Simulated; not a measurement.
# Slab bands of 3 layers of Bi on Au(111), part 2 of 3

Wanted: the bands of 3 layers of Bi on Au(111), and its levels against the vacuum.

Plane-wave DFT, PBE, built-in PAW (the session's first sound run).

So far, work function, upper face (eV): step 2 (relaxing the slab) 3.94.

## 3. Bands and layer weights

Projections on the atoms tell how each level spreads over the atomic layers. In a slab this thin or layered, weight on the outer layers doesn't make a level a surface state.

The input, input.yaml:

```yaml
crystal:
  lattice:
    - [2.8849956672, 0.0, 0.0]
    - [1.4424978336, 2.4984795376, 0.0]
    - [0.0, 0.0, 41.5558909829]
  atoms:
    - { symbol: Au, position: [0.6666666667, 0.6666666667, 0.2106256686] }
    - { symbol: Au, position: [0.0, 0.0, 0.2708480799] }
    - { symbol: Au, position: [0.3333333333, 0.3333333333, 0.3299454752] }
    - { symbol: Au, position: [0.6666666667, 0.6666666667, 0.3866303168] }
    - { symbol: Au, position: [0.0, 0.0, 0.4433151584] }
    - { symbol: Au, position: [0.3333333333, 0.3333333333, 0.5] }
    - { symbol: Au, position: [0.6666666667, 0.6666666667, 0.5592714203] }
    - { symbol: Au, position: [0.0, 0.0, 0.6192917818] }
    - { symbol: Bi, position: [0.3333333333, 0.3333333333, 0.6877675138] }
    - { symbol: Bi, position: [0.6666666667, 0.6666666667, 0.7746466263] }
    - { symbol: Bi, position: [0.0, 0.0, 0.8641506641] }
kpoints:
  mp_grid: { grid: [18, 18, 1] }
  band_path:
    path: [[0, 0, 0], [0.5, 0, 0], [0.66666667, 0.33333333, 0], [0, 0, 0]]
    npoints: 24
hamiltonian:
  xc: pbe
scf:
  occupations: { method: fermi_dirac, width: 0.05 }
  convergence: { dr2_threshold: 1.0e-09 }
efield:
  axis: 3
  dipole_correction: true
  ramp_position: 0.97
  ramp_width: 0.06
output:
  fatbands: true
  dos: { projected: true, e_range: [-8, 5] }
  write_potential: true
  write_density: true
  volumetric_format: npy
  elf: true
```

The run is started by

```console
> dft run input.yaml --threads 4 --pin off --max-ram 12288MiB --backend cpu --events-out ev --progress --plain --runs-dir out
```

Numbers of over 12 decimals in the logs are rounded to 6 here.

Output:

```text
[...]
Crystal: 11 atoms, lattice volume = 299.539 Å³
Basis set: ecut = 420 eV, 5851 PW (Γ)
Bands: 119, of which v1, the nominal top of the filled ones, is band 99 counted from 1 (98 counted from 0)
Symmetry: 6 space group operations
[...]
k-points: 37 of 324 (time reversal used)
[...]
SCF iter   1: F=—  HF=-142379.358326 eV  |F-HF|=—  |Δ(HF+E_count)|=         —  Δρ=3.49e-3  dr2=1.64e0  ethr=1.77e-3  p=0.042 e·Å  D=2.56e-2 V/Å  ΔV_dip=-1.06 eV  dr2_dipole=1.46e-1  V_vac-E_F(+/−)=3.77/4.86 eV  ⟨swp⟩=7.0  Hψ=17730  notcnv=0  defer=225
[...]
SCF iter  11: F=-142379.333663 eV  HF=-142379.333663 eV  |F-HF|=8.73e-11  |Δ(HF+E_count)|=  3.78e-10  Δρ=2.05e-7  dr2=2.16e-10  ethr=1.00e-12  p=0.051 e·Å  D=3.10e-2 V/Å  ΔV_dip=-1.29 eV  dr2_dipole=5.06e-11  V_vac-E_F(+/−)=3.95/5.24 eV  ⟨swp⟩=14.4  Hψ=17615  notcnv=0
[...]
SCF 1 converged in 11 iterations: F = -142379.333663 eV  dr2 = 2.16e-10
[...]
NSCF: frozen V_eff on 73 k-points
efield: sawtooth ramp at fractional position 0.9700 (kept from the solve that this one continues, or follows in the run), width 0.0600; the density the first Hamiltonian is built on has a dipole p = 0.051 e·Å; the dipole correction subtracts the counter field D = 3.10e-2 V/Å, which shifts the + side's vacuum level by -1.29 eV against the − side's; the planar-averaged density in the ramp window peaks in size at 4.2e-4 e/Å³
[...]
SCF converged after 11 iterations
Free energy (F): -142379.333663 eV
[...]
Internal energy: -142379.302585 eV  (E = F + TS)
E sigma→0 (E₀):  -142379.318124 eV
Entropy (-TS):   -0.031077 eV (-2.825 meV/atom)
Fermi energy:    11.901069 eV
Dipole field:    D = 0.031041 V/Å  (p = 0.051383 e·Å, saw-weighted, corrected)
Work function:   Φ+ = 3.9478 eV (in doubt: plateau slope 4.2e-2 eV/Å)   Φ− = 5.2427 eV
[...]
--- Band table (eV; the first three rows and the last of 37) ---
  k-point 0: bands = [... 95 lower, 9.7509, 9.7509, 9.8524, 9.8896, 9.8896, 11.4604, 12.7067, 14.7606, ... 16 higher]
  k-point 1: bands = [... 95 lower, 9.6385, 9.7528, 9.8458, 9.8928, 10.4912, 11.7444, 12.8311, 14.8290, ... 16 higher]
  k-point 2: bands = [... 95 lower, 9.7353, 9.7567, 9.9023, 10.2995, 11.1111, 12.3325, 13.2172, 15.0326, ... 16 higher]
  k-point 36: bands = [... 95 lower, 9.7846, 13.3333, 13.3504, 13.5807, 14.4783, 14.5380, 14.5513, 14.6885, ... 16 higher]
```

Run time: 3.1 min. Hardware: 4 threads of Intel Xeon Platinum 8259CL at 2.50GHz (Skylake/Cascade Lake), shared host; peak memory 2.3 GiB.

In the SCF lines HF is the Harris–Foulkes energy and dr2 the Hartree energy of the density residual, in eV; the loop may stop once dr2 is under the threshold and the program's other checks hold. Hψ counts applications of the Hamiltonian.

This step gave:

```yaml
energy_at_zero_smearing: -142379.3181 eV
work_function_upper_face: 3.948 eV
work_function_lower_face: 5.243 eV
dipole_along_the_normal: 0.05138 e·Å
step_between_the_vacuum_levels: -1.295 eV
```

The density of states has structure finer than the step of the table below, so its rows give means over 0.25 eV, whole bins alone (the curve runs from -8 to 1.98 eV). Peaks (eV: height): -4.640: 25.7, -4.450: 25.9, -4.350: 25.4, -4.280: 24.0, -3.440: 22.7, -3.040: 25.3, -2.030: 23.4.

Density of states against energy, zero at the Fermi level; means over each step:

| energy (eV) | density of states (states/eV a cell) |
| --- | --- |
| -7.75 | 1.28 |
| -7.50 | 1.71 |
| -7.25 | 3.03 |
| -7.00 | 4.76 |
| -6.75 | 7.44 |
| -6.50 | 11.9 |
| -6.25 | 13.3 |
| -6.00 | 13.9 |
| -5.75 | 13.8 |
| -5.50 | 13.4 |
| -5.25 | 15.1 |
| -5.00 | 17.4 |
| -4.75 | 19.1 |
| -4.50 | 22.4 |
| -4.25 | 21.6 |
| -4.00 | 18.1 |
| -3.75 | 15.9 |
| -3.50 | 18.0 |
| -3.25 | 18.3 |
| -3.00 | 18.5 |
| -2.75 | 17.2 |
| -2.50 | 18.1 |
| -2.25 | 18.1 |
| -2.00 | 20.1 |
| -1.75 | 11.1 |
| -1.50 | 4.52 |
| -1.25 | 4.13 |
| -1.00 | 4.30 |
| -0.75 | 4.16 |
| -0.50 | 3.99 |
| -0.25 | 4.48 |
| 0.00 | 3.95 |
| 0.25 | 4.05 |
| 0.50 | 4.27 |
| 0.75 | 4.27 |
| 1.00 | 4.01 |
| 1.25 | 4.45 |
| 1.50 | 3.84 |
| 1.75 | 4.40 |

Projected DOS per atom over height of the atomic layer and energy from the Fermi level. Layers: Au Au Au Au Au Au Au Au Bi Bi Bi from below.

Values in states/eV, 22 rows by 11 columns, each cell a mean:
```
0.17 0.18 0.16 0.16 0.16 0.16 0.18 0.24 0.54 0.46 0.38
0.20 0.23 0.22 0.20 0.20 0.21 0.23 0.26 0.52 0.52 0.50
0.22 0.21 0.19 0.19 0.21 0.21 0.18 0.20 0.48 0.62 0.68
0.25 0.25 0.21 0.21 0.19 0.21 0.23 0.22 0.56 0.55 0.62
0.28 0.24 0.24 0.23 0.22 0.22 0.24 0.25 0.53 0.52 0.59
0.29 0.25 0.23 0.23 0.24 0.24 0.25 0.27 0.51 0.57 0.61
0.34 0.27 0.27 0.27 0.28 0.27 0.31 0.32 0.57 0.53 0.58
0.65 0.33 0.30 0.29 0.28 0.28 0.29 0.32 0.45 0.55 0.45
1.96 2.10 2.01 1.97 1.93 1.76 1.53 0.97 0.36 0.45 0.51
3.12 2.21 1.89 1.90 1.99 2.20 2.41 1.61 0.38 0.49 0.49
2.98 1.86 1.62 1.65 1.52 1.67 2.16 2.22 0.38 0.52 0.52
2.54 1.90 2.14 1.94 2.04 1.99 2.13 2.61 0.35 0.42 0.43
2.64 1.94 1.64 1.62 1.66 1.67 2.00 2.48 0.35 0.40 0.37
2.68 2.26 2.45 2.11 2.03 2.37 2.17 2.27 0.36 0.40 0.43
1.83 2.49 2.48 2.59 2.66 2.56 2.42 2.65 0.44 0.51 0.57
1.47 1.86 1.99 1.98 1.94 2.06 1.87 2.45 0.57 0.35 0.32
1.30 2.01 1.41 1.49 1.44 1.40 1.69 1.81 0.51 0.37 0.32
1.11 1.75 1.75 1.49 1.50 1.75 1.82 1.63 0.38 0.31 0.21
0.43 1.35 1.74 1.93 1.95 1.70 1.41 1.08 0.30 0.22 0.21
0.24 0.51 0.90 1.15 1.14 0.92 0.59 0.39 0.25 0.05 0.03
0.10 0.24 0.38 0.49 0.50 0.38 0.26 0.22 0.07 0.00 0.00
0.06 0.17 0.17 0.21 0.19 0.19 0.15 0.14 0.02 0.00 0.00
```
Columns: height of the atomic layer (Å) from 8.75 to 35.9 (not evenly spaced); rows upwards: energy from the Fermi level (eV) from -7.96 to 1.95.

Shares of the projected weight; 11 atomic layers. The electronic bands at the labelled points (eV, zero at the Fermi level):

| point | band 96 | band 97 | band 98 | band 99 | band 100 | band 101 | band 102 | band 103 |
| --- | --- | --- | --- | --- | --- | --- | --- | --- |
| Γ | -2.15 | -2.15 | -2.05 | -2.01 | -2.01 | -0.44 | 0.81 | 2.86 |
| halfway | -1.96 | -1.77 | -1.13 | -0.34 | 0.51 | 0.83 | 1.15 | 1.48 |
| M | -0.10 | 0.29 | 0.72 | 0.82 | 1.05 | 1.11 | 1.16 | 1.47 |
| halfway | 0.40 | 0.50 | 0.77 | 1.30 | 1.34 | 1.45 | 1.62 | 1.84 |
| K | -2.12 | 1.43 | 1.45 | 1.68 | 2.58 | 2.64 | 2.65 | 2.79 |
| halfway | -1.74 | -1.27 | -0.65 | 0.14 | 0.47 | 0.68 | 0.83 | 1.03 |
| Γ | -2.15 | -2.15 | -2.05 | -2.01 | -2.01 | -0.44 | 0.81 | 2.86 |

Of the projections kept (top two layers, bottom two layers, interior), the largest for each band there; the rest of the weight can lie on other orbitals:

| point | band 96 | band 97 | band 98 | band 99 | band 100 | band 101 | band 102 | band 103 |
| --- | --- | --- | --- | --- | --- | --- | --- | --- |
| Γ | interior 0.61 | interior 0.61 | interior 0.57 | bottom two layers 0.51 | bottom two layers 0.51 | bottom two layers 0.55 | interior 0.96 | interior 0.79 |
| M | top two layers 0.78 | interior 0.80 | top two layers 0.61 | top two layers 0.56 | interior 0.82 | interior 0.92 | interior 0.72 | bottom two layers 0.73 |
| K | interior 0.59 | top two layers 0.99 | interior 0.99 | top two layers 1.00 | interior 0.92 | interior 0.96 | interior 0.99 | interior 0.70 |
| Γ | interior 0.61 | interior 0.61 | interior 0.57 | bottom two layers 0.51 | bottom two layers 0.51 | bottom two layers 0.55 | interior 0.96 | interior 0.79 |

Surface states, by row:

| point | level (eV from the Fermi level) | share on the top two layers | share on the bottom two layers |
| --- | --- | --- | --- |
| K | 1.432 | 0.988 | 0 |
| K | 1.68 | 0.998 | 0 |
| M | -1.357 | 0 | 0.9988 |
| M | -0.1039 | 0.7829 | 0.006624 |
| M | 1.467 | 0 | 0.7331 |

Valence density in the ca plane at fractional y = 0.000, with atoms of Au and Bi within 0.2 Å of it. It is the smooth field of the valence electrons, not physical close to the nuclei.

Ten steps, logarithmic in the rise over the least value, from '0' (0 e/Å³) to '9' (13 e/Å³), each cell a mean:
```
74211111001111125899741111221000001122100002
53222321112222113677531112322100011232210001
22234432123443212344311123442100012344210001
11235542224554211222111124543200012454310000
21234542123553211233211124443100012444310000
42223332112332112566421123332100012333210001
63212211011221124788731112221100001222110002
74211110001111125899842111211000001121100002
```
Columns run along c (16.0 Å, from fractional 0.46 to 0.85 of the cell), rows up along a (2.9 Å). Atoms in or near the plane, at fractional coordinates: Au at (0.62, 0.00).

Electrostatic potential energy in the ca plane at fractional y = 0.000, with atoms of Au and Bi within 0.2 Å of it. With pseudopotentials it is smooth inside the atoms' cores, unlike the true potential.

Values in eV, 5 rows by 16 columns, each cell a mean:
```
 -3  12  13  14  12  11 -28 -18  12   8  11  15  11   8  13  12
 10   3   7  10   1  12   1   6  11  -4   5  14   6  -4  11  14
 13  -4   1   8  -8  12  12  13  10 -13   2  14   3 -13  10  15
  6   7  10  12   6  12 -11  -2  11   1   8  14   8   1  12  13
 -7  13  14  15  13  10 -31 -21  12   9  12  15  12   9  14  12
```
Columns run along c (16.0 Å, from fractional 0.46 to 0.85 of the cell; values clipped at the 3rd and 97th percentile), rows up along a (2.9 Å). Atoms in or near the plane, at fractional coordinates: Au at (0.62, 0.00).

ELF in the ca plane at fractional y = 0.000, with atoms of Au and Bi within 0.2 Å of it. It is the smooth field of the valence electrons, not physical close to the nuclei.

Values, 5 rows by 16 columns, each cell a mean:
```
0.34 0.21 0.18 0.15 0.21 0.22 0.56 0.47 0.22 0.31 0.26 0.11 0.27 0.31 0.21 0.34
0.23 0.30 0.27 0.23 0.33 0.20 0.32 0.28 0.25 0.40 0.38 0.18 0.38 0.41 0.31 0.22
0.19 0.36 0.31 0.26 0.40 0.20 0.22 0.20 0.27 0.43 0.41 0.22 0.41 0.43 0.35 0.16
0.26 0.26 0.24 0.20 0.28 0.20 0.41 0.35 0.24 0.37 0.34 0.16 0.35 0.38 0.28 0.27
0.36 0.20 0.16 0.14 0.20 0.23 0.61 0.51 0.21 0.28 0.23 0.09 0.24 0.29 0.18 0.35
```
Columns run along c (16.0 Å, from fractional 0.46 to 0.85 of the cell), rows up along a (2.9 Å). Atoms in or near the plane, at fractional coordinates: Au at (0.62, 0.00).

The work function of the upper face is 3.95 eV. The program marks this work function as in doubt.

## 4. With spin-orbit coupling

This step: plane-wave DFT, PBE, fully relativistic PAW with spin-orbit coupling.

Heavy atoms split their bands by spin-orbit coupling, so the bands are run again with fully relativistic files.

input.yaml, the sections that differ from step 3:

```yaml
hamiltonian:
  xc: pbe
  pseudopotentials: { kind: paw_fr }
magnetization:
  noncollinear: true
  spin_orbit: true
scf:
  occupations: { method: fermi_dirac, width: 0.05 }
  convergence: { dr2_threshold: 1.0e-08 }
output:
  fatbands: true
  write_potential: true
  write_density: true
  volumetric_format: npy
kpoints:
  mp_grid: { grid: [18, 18, 1] }
  band_path:
    path: [[0, 0, 0], [0.5, 0, 0], [0.66666667, 0.33333333, 0], [0, 0, 0]]
    npoints: 14
# crystal, efield: as in step 3
```

Output:

```text
[...]
non-collinear run that drives no moment, with spin-orbit: no starting moment large enough to seed its density (crystal.atoms[].spin), no starting occupations that ask for one, no magnetisation constraint and no magnetic field, so the semilocal B_xc is pinned to zero
Crystal: 11 atoms, lattice volume = 299.539 Å³
Basis set: ecut = 420 eV, 5851 PW (Γ)
Bands: 238, of which v1, the nominal top of the filled ones, is band 197 counted from 1 (196 counted from 0)
Symmetry: 6 space group operations + 6 with time reversal
[...]
k-points: 37 of 324 (time reversal used)
Projection manifold: j_resolved (fully-relativistic pseudo-atomic orbitals)
[...]
SCF iter   1: F=—  HF=-142807.456302 eV  |F-HF|=—  |Δ(HF+E_count)|=         —  Δρ=5.21e-2  dr2=5.91e1  dr2_m=0.00e0 (ungated)  ethr=3.10e-3  |M|=0.00e0 ∫|m|=0.00e0 μB  |m|>n=0.0e0 m-floor=0.0e0 τ_xc=0.0e0  β_m=1.00  p=0.001 e·Å  D=4.59e-4 V/Å  ΔV_dip=-0.02 eV  dr2_dipole=4.25e1  V_vac-E_F(+/−)=4.34/4.37 eV  ⟨swp⟩=8.3  Hψ=43011  notcnv=0  defer=735
[...]
spin=Noncollinear: LDOS preconditioning applied to the charge; magnetization (m_x, m_y, m_z) channels mix plain (no charge-response kernel on spin).
SCF iter   2: F=—  HF=-142807.825850 eV  |F-HF|=—  |Δ(HF+E_count)|=   3.70e-1  Δρ=5.59e-2  dr2=1.07e1  dr2_m=0.00e0 (ungated)  ethr=3.10e-3  |M|=0.00e0 ∫|m|=0.00e0 μB  |m|>n=0.0e0 m-floor=0.0e0 τ_xc=0.0e0  β_m=0.61  p=0.076 e·Å  D=4.56e-2 V/Å  ΔV_dip=-1.90 eV  dr2_dipole=1.08e0  V_vac-E_F(+/−)=3.97/5.87 eV  ⟨swp⟩=2.9  Hψ=18243  notcnv=0  defer=1084
[...]
SCF iter  11: F=-142804.864792 eV  HF=-142804.864792 eV  |F-HF|=8.73e-11  |Δ(HF+E_count)|=   2.01e-9  Δρ=1.15e-6  dr2=2.37e-9  dr2_m=0.00e0 (ungated)  ethr=5.08e-12  |M|=0.00e0 ∫|m|=0.00e0 μB  |m|>n=0.0e0 m-floor=0.0e0 τ_xc=0.0e0  p=0.059 e·Å  D=3.55e-2 V/Å  ΔV_dip=-1.48 eV  dr2_dipole=5.73e-11  V_vac-E_F(+/−)=3.79/5.27 eV  ⟨swp⟩=15.1  Hψ=37979  notcnv=0
[...]
SCF 1 converged in 11 iterations: F = -142804.864792 eV  dr2 = 2.37e-9
[...]
SCF converged after 11 iterations
Magnetization: |M| = 0.0000 μB,  M = (+0.0000, +0.0000, +0.0000) μB
Absolute magnetization: 0.0000 μB (∫|m|)
  site 0: m = (+0.0000, +0.0000, +0.0000) μB, |m| = 0.0000 μB  (R = 1.19 Å)
  site 1: m = (+0.0000, +0.0000, +0.0000) μB, |m| = 0.0000 μB  (R = 1.19 Å)
  site 2: m = (+0.0000, +0.0000, +0.0000) μB, |m| = 0.0000 μB  (R = 1.19 Å)
  site 3: m = (+0.0000, +0.0000, +0.0000) μB, |m| = 0.0000 μB  (R = 1.19 Å)
  site 4: m = (+0.0000, +0.0000, +0.0000) μB, |m| = 0.0000 μB  (R = 1.19 Å)
  site 5: m = (+0.0000, +0.0000, +0.0000) μB, |m| = 0.0000 μB  (R = 1.19 Å)
  site 6: m = (+0.0000, +0.0000, +0.0000) μB, |m| = 0.0000 μB  (R = 1.19 Å)
  site 7: m = (+0.0000, +0.0000, +0.0000) μB, |m| = 0.0000 μB  (R = 1.19 Å)
  site 8: m = (+0.0000, +0.0000, +0.0000) μB, |m| = 0.0000 μB  (R = 1.19 Å)
  site 9: m = (+0.0000, +0.0000, +0.0000) μB, |m| = 0.0000 μB  (R = 1.19 Å)
  site 10: m = (+0.0000, +0.0000, +0.0000) μB, |m| = 0.0000 μB  (R = 1.19 Å)
Free energy (F): -142804.864792 eV
[...]
Internal energy: -142804.837884 eV  (E = F + TS)
E sigma→0 (E₀):  -142804.851338 eV
Entropy (-TS):   -0.026908 eV (-2.446 meV/atom)
Fermi energy:    11.914608 eV
Dipole field:    D = 0.035514 V/Å  (p = 0.058788 e·Å, saw-weighted, corrected)
Work function:   Φ+ = 3.7916 eV (in doubt: plateau slope 3.8e-2 eV/Å)   Φ− = 5.2720 eV
[...]
--- Band table (eV; the first three rows and the last of 37) ---
  k-point 0: bands = [... 193 lower, 9.9257, 9.9830, 9.9830, 10.1510, 10.1510, 10.2867, 10.2867, 11.4162, ... 37 higher]
  k-point 1: bands = [... 193 lower, 9.8685, 10.0580, 10.0677, 10.1478, 10.2017, 10.5810, 10.6155, 11.6235, ... 37 higher]
  k-point 2: bands = [... 193 lower, 9.9544, 9.9855, 10.1018, 10.4273, 10.4640, 11.1293, 11.1955, 12.2178, ... 37 higher]
  k-point 36: bands = [... 193 lower, 13.4594, 13.4624, 13.4873, 13.7025, 13.7296, 14.4575, 14.4665, 14.5037, ... 37 higher]
```

Run time: 20 min. Hardware: 4 threads; peak memory 7.8 GiB; 79 min of CPU time.

This step gave:

```yaml
energy_at_zero_smearing: -142804.8513 eV
work_function_upper_face: 3.792 eV
work_function_lower_face: 5.272 eV
dipole_along_the_normal: 0.05879 e·Å
step_between_the_vacuum_levels: -1.480 eV
```

Shares of the projected weight; 11 atomic layers. Electronic bands along the path, in eV, zero at the Fermi level:

| point | band 195 | band 196 | band 197 | band 198 | band 199 | band 200 | band 201 | band 202 |
| --- | --- | --- | --- | --- | --- | --- | --- | --- |
| Γ | -1.93 | -1.93 | -1.76 | -1.76 | -1.63 | -1.63 | -0.50 | -0.50 |
| halfway | -1.13 | -1.12 | -0.45 | -0.41 | 0.31 | 0.44 | 0.82 | 0.82 |
| M | 0.60 | 0.60 | 0.72 | 0.72 | 0.90 | 0.90 | 1.00 | 1.00 |
| halfway | 1.09 | 1.18 | 1.21 | 1.23 | 1.39 | 1.39 | 1.56 | 1.57 |
| K | 1.55 | 1.57 | 1.79 | 1.81 | 2.54 | 2.55 | 2.59 | 2.59 |
| halfway | -0.77 | -0.73 | -0.19 | -0.09 | 0.35 | 0.39 | 0.52 | 0.61 |
| Γ | -1.93 | -1.93 | -1.76 | -1.76 | -1.63 | -1.63 | -0.50 | -0.50 |

Of the projections kept (top two layers, bottom two layers, interior), the largest for each band there; the rest of the weight can lie on other orbitals:

| point | band 195 | band 196 | band 197 | band 198 | band 199 | band 200 | band 201 | band 202 |
| --- | --- | --- | --- | --- | --- | --- | --- | --- |
| Γ | bottom two layers 0.53 | bottom two layers 0.53 | interior 0.73 | interior 0.73 | bottom two layers 0.67 | bottom two layers 0.67 | bottom two layers 0.62 | bottom two layers 0.62 |
| M | top two layers 0.85 | top two layers 0.85 | interior 0.70 | interior 0.70 | interior 0.60 | interior 0.60 | interior 0.95 | interior 0.95 |
| K | top two layers 0.98 | interior 0.67 | top two layers 1.00 | top two layers 1.00 | interior 0.90 | interior 0.88 | interior 0.95 | interior 0.97 |
| Γ | bottom two layers 0.53 | bottom two layers 0.53 | interior 0.73 | interior 0.73 | bottom two layers 0.67 | bottom two layers 0.67 | bottom two layers 0.62 | bottom two layers 0.62 |

Surface states, by row:

| point | level (eV from the Fermi level) | share on the top two layers | share on the bottom two layers |
| --- | --- | --- | --- |
| Γ | -1.628 | 0 | 0.6653 |
| Γ | -1.628 | 0 | 0.6653 |
| K | -2.864 | 0 | 0.9943 |
| K | 1.53 | 0.6704 | 0 |
| K | 1.548 | 0.9815 | 0 |
| K | 1.788 | 0.9979 | 0 |
| K | 1.815 | 0.996 | 0 |
| M | -0.1924 | 0.7842 | 0.007308 |
| M | -0.1924 | 0.7842 | 0.007308 |
| M | 0.597 | 0.8479 | 0.01242 |
| M | 0.597 | 0.8479 | 0.01242 |
| M | 1.342 | 9.53e-6 | 0.6989 |
| M | 1.342 | 9.53e-6 | 0.6989 |

The work function of the upper face is 3.79 eV. The program marks this work function as in doubt.

(Continued in part 3 of 3.)

[Logs are printed without paths, hosts, clocks, repeated set-up lines and the standing remarks that a program may print on its own settings, such as how far it seeks lower states.]

[Hosts, paths, dates, database ids (printed as entryN), source tags and the programs' standing remarks are cut or masked in the printed files.]

[Maps of the electrostatic potential energy from the program leave out the sawtooth potential of an applied field or a dipole correction, so their vacuum need not be flat; planar profiles and work functions include it.]

[The density of states shown here was stored with 400 of the rows of the run's finer table, so its peaks can read low, often by over a quarter, or be missed, and its means over a window can be off by a tenth or more.]
